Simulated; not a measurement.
# Amorphous C: valence band and core levels

How wide do site differences make the core lines of amorphous C?

Method: DFT, PBEsol, plane-wave PAW, default files, scalar-relativistic.

## Step 1: The structure

The cell holds 36 atoms: 36 C. Cell: a = 6.512 Å, b = 6.512 Å, c = 6.512 Å, α = 90.0°, β = 90.0°, γ = 90.0°. How the cell was made: glass; density 2.6 g/cm³; hottest run set to 3500 K; random start, relaxed, three short dynamics runs, relaxed.

## Step 2: Relaxation

Random starting positions are first pushed apart, with loose settings.

Input file input.yaml:

```yaml
crystal:
  lattice:
    - [6.5121219206, 0.0, 0.0]
    - [0.0, 6.5121219206, 0.0]
    - [0.0, 0.0, 6.5121219206]
  atoms:
    - { symbol: C, position: [0.2616121342, 0.2984911434, 0.8142257406] }
    - { symbol: C, position: [0.0919159421, 0.600100526, 0.7285605268] }
    - { symbol: C, position: [0.1879010734, 0.0551466273, 0.2749693679] }
    - { symbol: C, position: [0.6574330149, 0.5622656628, 0.1500622633] }
    - { symbol: C, position: [0.4326307908, 0.6692972986, 0.4227846733] }
    - { symbol: C, position: [0.6331843993, 0.9674359525, 0.6830648223] }
    - { symbol: C, position: [0.3916248331, 0.1872525697, 0.3459606656] }
    - { symbol: C, position: [0.3181466006, 0.9242168965, 0.4709098854] }
    - { symbol: C, position: [0.6937588422, 0.1072073085, 0.1045435584] }
    - { symbol: C, position: [0.2019074475, 0.8844496737, 0.6798114615] }
    - { symbol: C, position: [0.8492363236, 0.6444362692, 0.4065423977] }
    - { symbol: C, position: [0.5165781941, 0.5934435178, 0.8621179849] }
    - { symbol: C, position: [0.8293561258, 0.4980560549, 0.6925181318] }
    - { symbol: C, position: [0.3390253746, 0.5228285039, 0.216223391] }
    - { symbol: C, position: [0.4564306209, 0.8977341471, 0.8351832047] }
    - { symbol: C, position: [0.1717770151, 0.1812062262, 0.6038055173] }
    - { symbol: C, position: [0.1126328551, 0.0199107488, 0.8329969642] }
    - { symbol: C, position: [0.0994111179, 0.4505845356, 0.4884985731] }
    - { symbol: C, position: [0.5065514916, 0.9647618089, 0.2266260634] }
    - { symbol: C, position: [0.0128310935, 0.2966263297, 0.009805349] }
    - { symbol: C, position: [0.9818833432, 0.4458698794, 0.3183929991] }
    - { symbol: C, position: [0.6133276765, 0.2854326055, 0.9096330101] }
    - { symbol: C, position: [0.9618699582, 0.0594348654, 0.2090597192] }
    - { symbol: C, position: [0.5630231833, 0.7706602295, 0.0640242313] }
    - { symbol: C, position: [0.903327927, 0.8669729635, 0.7937554154] }
    - { symbol: C, position: [0.548691376, 0.2892779241, 0.1054804769] }
    - { symbol: C, position: [0.9439107664, 0.2446600957, 0.6407818595] }
    - { symbol: C, position: [0.3600975328, 0.6973233445, 0.0869161001] }
    - { symbol: C, position: [0.4699658802, 0.5884908037, 0.6264757359] }
    - { symbol: C, position: [0.6927954742, 0.891381373, 0.2412502099] }
    - { symbol: C, position: [0.4225408376, 0.2954200074, 0.6511033852] }
    - { symbol: C, position: [0.2834624647, 0.4874233951, 0.8915331539] }
    - { symbol: C, position: [0.9889826274, 0.9634961174, 0.9878528399] }
    - { symbol: C, position: [0.2455694152, 0.5988832018, 0.4358691437] }
    - { symbol: C, position: [0.3584517288, 0.0880217305, 0.1507389914] }
    - { symbol: C, position: [0.1815195187, 0.7381557834, 0.1802473626] }
kpoints:
  mp_grid: { grid: [1, 1, 1] }
scf:
  occupations: { method: fermi_dirac, width: 0.1 }
  n_extra_bands: 24
hamiltonian:
  xc: pbesol
  pseudopotentials: { kind: paw }
output:
  forces: true
basis:
  ecutwfc: 320
relax:
  f_tol: 0.2
  max_steps: 25
```

Run with:

```
> dft run input.yaml --threads 3 --pin off --max-ram 8192MiB --backend cpu --events-out ev --progress --plain --runs-dir out
```

Numbers of over 12 decimals in the logs are rounded to 6 here.

Output:

```text
Warning: basis.ecutwfc = 320 eV is below the records' recommended 420 eV, and the density's cutoff is lower with it unless basis.ecutrho_ratio is high enough to keep the records' density cutoff: compare with a run at a higher cutoff
scf.n_extra_bands = 24 over 72 filled bands (N_el = 144.0): the run solves 96 bands
Engine: dft, x86_64-unknown-linux-gnu
Pseudopotentials: kind: paw
Pseudopotential: C, paw, valence charge 4, recommended cutoff 420 eV (normal), C.paw
Functional definition: PBEsol
  exchange = pbesol_x
  correlation = pbesol_c
Crystal: 36 atoms, lattice volume = 276.164 Å³
Basis set: ecut = 320 eV, 3695 PW (Γ), exchange–correlation on 80×80×80 points (8 copies of the dense FFT grid, shifted against one another)
Bands: 96, of which v1, the nominal top of the filled ones, is band 72 counted from 1 (71 counted from 0)
Symmetry: 1 space group operations
Space group: P1 (ITA 1), of the structure as read, at distance tolerance 6.5e-5 Å
k-points: 1
Non-local potential: C, projectors of the file, l = 0: 2, l = 1: 2, l = 2: 1
PAW form: soft (Blöchl's): semilocal exchange-correlation on the pseudo side does not see the compensation charge
PAW frozen core: C, regenerated for the run's functional, and the local potential with it (the file was generated under x = pbe(κ = 0.804, μ = 0.219515), c = pbe(β = 0.066725))
PAW one-centre angular grid: C, 110 points (default); XC on 64 Gauss nodes
Initial density: superposition of atomic densities (neutral atoms: chi_scale 0, normalization atom), corrected by the library's trained network
Initial wavefunctions: pseudopotential atomic-orbital guess
Functional: x = pbesol(κ = 0.804, μ = 0.123457), c = pbesol(β = 0.046)
SCF iter   1: F=—  HF=-8769.215760 eV  |F-HF|=—  |Δ(HF+E_count)|=         —  Δρ=2.95e-2  dr2=3.73e0  ethr=1.77e-3  ⟨swp⟩=5.0  Hψ=390  notcnv=0  defer=1
preconditioner: auto → Resta (q_TF=auto, 2.448 Å⁻¹)  ε∞=7.4  [insulator: Δε(μ)=0.270 eV  Ē_g=10.624 eV  σ=0.100 eV  W_gap=0.59  n_scr=80 (ndim 8)  ℏωp=26.8 eV  f_vac=0.009  D(μ)=7.47/eV (n_scr^D=56)  ε∞_Penn≈7.4]
SCF iter   2: F=—  HF=-8768.692873 eV  |F-HF|=—  |Δ(HF+E_count)|=   5.23e-1  Δρ=1.39e-2  dr2=7.76e-1  ethr=1.77e-3  ⟨swp⟩=2.0  Hψ=121  notcnv=0  defer=2
SCF iter   3: F=—  HF=-8768.553373 eV  |F-HF|=—  |Δ(HF+E_count)|=   1.40e-1  Δρ=2.37e-3  dr2=1.50e-2  ethr=5.39e-4  ⟨swp⟩=3.0  Hψ=182  notcnv=0  defer=3
SCF iter   4: F=—  HF=-8768.552091 eV  |F-HF|=—  |Δ(HF+E_count)|=   1.28e-3  Δρ=6.08e-4  dr2=1.14e-3  ethr=1.04e-5  ⟨swp⟩=3.0  Hψ=178  notcnv=0  defer=3
SCF iter   5: F=—  HF=-8768.552246 eV  |F-HF|=—  |Δ(HF+E_count)|=   1.55e-4  Δρ=1.76e-4  dr2=1.18e-4  ethr=7.90e-7  ⟨swp⟩=3.0  Hψ=154  notcnv=0  defer=3
SCF iter   6: F=-8768.552298 eV  HF=-8768.552294 eV  |F-HF|=3.97e-6  |Δ(HF+E_count)|=   4.81e-5  Δρ=5.68e-5  dr2=1.54e-5  ethr=6.94e-8  ⟨swp⟩=3.0  Hψ=314  notcnv=0
[...]
relax step   5: F+E_penalty+E_count = -8804.91007757 eV  Δ(F+E_penalty+E_count) = -6.091e0 eV  max|allowed force component| = 3.149e0 eV/Å  Δτ_max = 0.1953 Å  (8 SCF iters, dr2 threshold 1.00e-4 eV, accepted)
relax step  10: F+E_penalty+E_count = -8829.92849693 eV  Δ(F+E_penalty+E_count) = -4.539e0 eV  max|allowed force component| = 5.227e0 eV/Å  Δτ_max = 0.1955 Å  (9 SCF iters, dr2 threshold 1.00e-4 eV, accepted)
relax step  15: F+E_penalty+E_count = -8837.70607672 eV  Δ(F+E_penalty+E_count) = -2.746e-1 eV  max|allowed force component| = 8.798e-1 eV/Å  Δτ_max = 0.0651 Å  (7 SCF iters, dr2 threshold 1.00e-4 eV, accepted)
relax step  20: F+E_penalty+E_count = -8839.32583165 eV  Δ(F+E_penalty+E_count) = -5.547e-1 eV  max|allowed force component| = 3.015e0 eV/Å  Δτ_max = 0.1947 Å  (6 SCF iters, dr2 threshold 1.00e-4 eV, accepted)
relax step  25: F+E_penalty+E_count = -8841.90127720 eV  Δ(F+E_penalty+E_count) = -2.976e-1 eV  max|allowed force component| = 1.176e0 eV/Å  Δτ_max = 0.1314 Å  (9 SCF iters, accepted)
Step failed. What follows is not a result of the run: it is the report of the last solve that finished, which converged after 9 SCF iterations.
Free energy (F): -8841.901277 eV
Harris-Foulkes:  -8841.901277 eV  (|F-HF|=7.91e-10)
Internal energy: -8841.820872 eV  (E = F + TS)
E sigma→0 (E₀):  -8841.861074 eV
Entropy (-TS):   -0.080406 eV (-2.233 meV/atom)
Fermi energy:    8.909054 eV
--- Per-component energies (eV) ---
  E_band       = 13.292761
  E_kinetic    = 3192.982011
  E_local      = -4480.708583  (includes V_loc(G=0)·N_el)
  E_nonlocal   = 950.278987
  E_hartree    = 1346.374222
  E_xc         = -1703.187137
  E_vxc        = -2117.528354  (∫ρ·V_xc dr)
  E_paw        = -3416.284696  (= ΣΔE_a)
  E_vpaw       = -224.480010  (= ΣTr[D̂ρ^β])
  E_aug_tail   = 0.000916  (compensation charges beyond the density's cutoff)
  E_ewald      = -4732.036209
  E_core_change = 0.759618  (= ΣΔE_core)
  E_smearing   = -0.080406  (= −TS)
  E_closure    = -0.000000  (closes the sum)
  Σ components = -8841.901277   (vs F -8841.901277, Δ=0.00e0)
--- Forces (eV/Å), atoms counted from 1 ---
  atom   1  C     -0.04669035     0.32243387    -0.21450935
  atom   2  C     -0.40140469     0.18036502     0.27353849
  atom   3  C     -0.40485187     0.05953335    -0.14433042
  atom   4  C     -0.30471170    -0.30328278     0.24634457
  atom   5  C      0.23503107    -0.18956689    -0.38603643
  atom   6  C      0.05750720    -0.27631525    -0.02076720
  atom   7  C     -0.24286912    -0.33797429    -0.01108565
  atom   8  C      0.11319608     0.37964065     0.22254351
[...]
atom  33  C     -0.35874968    -0.14662248     0.08313712
  atom  34  C     -0.75130448    -0.03728404    -0.36152060
  atom  35  C      0.15125743     0.80298436    -0.34218631
  atom  36  C     -0.13763726     0.45642915    -0.08788848
  max |Σ_I F_I| component: 6.77e-5 eV/Å
End of that report.
Error: geometry relaxation did not converge after 25 steps: max|allowed force component| = 1.18e0 eV/Å (threshold 2.0e-1). Raise `relax.max_steps` over both its present limit and 25, loosen `relax.f_tol`, or start from a geometry closer to equilibrium. Where this run's directory can be resumed (`checkpoint.write`), a resume goes on for up to `relax.max_steps` more
```

Elapsed: 21 s, on 3 threads of Intel Xeon at 2.80GHz (Skylake/Cascade Lake), shared host; peak memory 0.35 GiB.

The run stopped before the relaxation met all its tests.

The program's message: “Error: geometry relaxation did not converge after 25 steps: max|allowed force component| = 1.18e0 eV/Å (threshold 2.0e-1). Raise `relax.max_steps` over both its present limit and 25, loosen `relax.f_t …”

(Part 1 of 7 ends here.)

[Logs are printed without paths, hosts, clocks, repeated set-up lines and the standing remarks that a program may print on its own settings, such as how far it seeks lower states.]

[Hosts, paths, dates, database ids (printed as entryN), source tags and the programs' standing remarks are cut or masked in the printed files.]

[Maps of the electrostatic potential energy from the program leave out the sawtooth potential of an applied field or a dipole correction, so their vacuum need not be flat; work functions include it.]
